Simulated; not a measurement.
# HfSeS monolayer, Janus: optical mode 2 E to A' single part against strain, fitted and tested on a withheld row

System: HfSeS monolayer, Janus, 1 Hf, 1 S and 1 Se in the cell. From the study “HfSeS monolayer, Janus under uniaxial strain along a, the zigzag direction, with the width clamped”.

Method: DFT LDA, scalar-relativistic, plane waves, PAW; PAW set soft_1. Settings shared by all rows: cutoff 420 eV. The width is clamped, so the contraction across the strain that a free sheet shows is left out. These are harmonic frequencies at zero temperature: anharmonic shifts, linewidths and thermal expansion are left out. Spin-orbit coupling is left out, which can matter for the heavy elements here. The starting cell was built on a prototype and not taken from a measurement. The PAW files were made for PBE; the program adapts parts of them to the functional of the run, but their partial waves stay those of PBE, an approximation that was not tested in this session. Only the zone centre was solved, so an instability at another wavevector cannot show here.

Optical modes are counted from below at rest and tracked from member to member by their patterns, and modes that stay within 0.3 cm⁻¹ of each other stand once; the cell is clamped and the atoms are relaxed.

Computed values, one withheld:

| strain (%) | optical mode 2 E to A' single part (cm⁻¹) |
| --- | --- |
| -3 | ? |
| -2 | 107.91 |
| -1 | 108.56 |
| 0 | 109.08 |
| 1 | 109.53 |
| 2 | 109.89 |
| 3 | 110.10 |
| 4 | 110.20 |
| 5 | 110.19 |

Q: What optical mode 2 E to A' single part should the row at strain = -3 % hold? Fit a suitable law to the other rows.

**Law.** A mode that keeps its pattern shifts smoothly with strain, linearly at first; a cubic holds the slope and its change. In symbols, ω = c0 + c1 x + c2 x² + c3 x³, x in %, with optical mode 2 E to A' single part in cm⁻¹.

**Fit.** Least squares on 8 rows gives c0 = 109.092, c1 = 0.49517, c2 = -0.049416 and c3 = -0.0011616.

| strain (%) | computed | fit | computed − fit |
| --- | --- | --- | --- |
| -2 | 107.91 | 107.913 | -0.003 |
| -1 | 108.56 | 108.549 | 0.011 |
| 0 | 109.08 | 109.092 | -0.012 |
| 1 | 109.53 | 109.537 | -0.007 |
| 2 | 109.89 | 109.875 | 0.015 |
| 3 | 110.10 | 110.101 | -0.001 |
| 4 | 110.20 | 110.208 | -0.008 |
| 5 | 110.19 | 110.187 | 0.003 |

At zero strain the mode shifts by 0.495 cm⁻¹, or 0.454 %, for each percent of strain.

**Prediction.** At strain = -3 % the law predicts 107.193 cm⁻¹. The computed value is 107.23 cm⁻¹, 0.037 above the prediction (under 0.1 % of it). The row lies beyond the fitted rows, so this is an extrapolation. The miss is 4.2 times the rms residual of the fit, 0.009.

So the prediction fails: the law follows the fitted rows but not this one.

Measured cost of this study's runs, whether or not they are used above (LDA, HfSeS, 3 atoms, cutoff 420 eV), all on 8 threads of Arm Neoverse V1, shared host:

| run | k-mesh | runs | wall time |
| --- | --- | --- | --- |
| cell relaxation | 6×6×1 | 1 | 8.2 s |
| cell relaxation | 12×12×1 | 2 | 9.1 to 24 s each |
| DFPT phonons | 12×12×1 | 9 | 59 to 86 s each |
| relaxation of atoms | 12×12×1 | 8 | 30 to 37 s each |

[Hosts, paths, dates, database ids (printed as entryN), source tags and the programs' standing remarks are cut or masked in the printed files.]
